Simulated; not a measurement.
Records of electronic-structure calculations.

## NbGe2N4 monolayer in a perpendicular field

The cell holds 7 atoms: 4 N, 2 Ge and 1 Nb. Its edges and angles: a = 3.060 Å, b = 3.060 Å, c = 25.409 Å, α = 90.0°, β = 90.0°, γ = 120.0°. Vacuum lies along c.

```xyz
7
Lattice="3.0604 0.0000 0.0000 -1.5302 2.6504 0.0000 0.0000 0.0000 25.4090" Properties=species:S:1:pos:R:3
N     0.0000    0.0000    9.0000
Ge    0.0000    1.7669    9.6133
N     0.0000    1.7669   11.4874
Nb    0.0000    0.0000   12.7045
N     0.0000    1.7669   13.9215
Ge    0.0000    1.7669   15.7957
N     0.0000    0.0000   16.4090
```

```yaml
method: plane-wave DFT, PBE-D3(BJ), built-in PAW (set soft_1); PAW set soft_1 (and 1 further level or step)
program: unnamed code
settings_of_one_run: cutoff 420 eV, 18×18×1 k-mesh, smearing width 0.02585 eV, collinear spin, 1 layers, stack NbGe2N4 monolayer, PAW set soft 1, starting moments 0.01 0 0 0.32 0 0 0.01 μB
cost: 4 runs, 4.4 min in all on 4 threads of Arm Neoverse V1, shared host (the runs of this entry)
notes: The run is spin-polarised, with a total moment of 0.77 μB a cell (absolute 0.80). The program’s warnings: xc potential rough in thin density. Spin-orbit coupling is left out. The outer anions sit over the metal atoms, one of several polytypes of such layers and not the lowest for every compound.
gap_without_field: none
work_function_upper_face: 5.54 eV
equivalent_conductor_thickness_atoms_held: 8.37 Å
```

The induced dipole equals that of a perfect conductor 8.37 Å thick, while the outer atoms lie 7.41 Å apart. There is no gap over 0.03 eV, with or without the field. For an open d or f shell that can be the fault of a semilocal functional without a Hubbard term.

[Logs are printed without paths, hosts, clocks, repeated set-up lines and the standing remarks that a program may print on its own settings, such as how far it seeks lower states.]

[Hosts, paths, dates, database ids (printed as entryN), source tags and the programs' standing remarks are cut or masked in the printed files.]

[Maps of the electrostatic potential energy from the program leave out the sawtooth potential of an applied field or a dipole correction, so their vacuum need not be flat; planar profiles and work functions include it.]
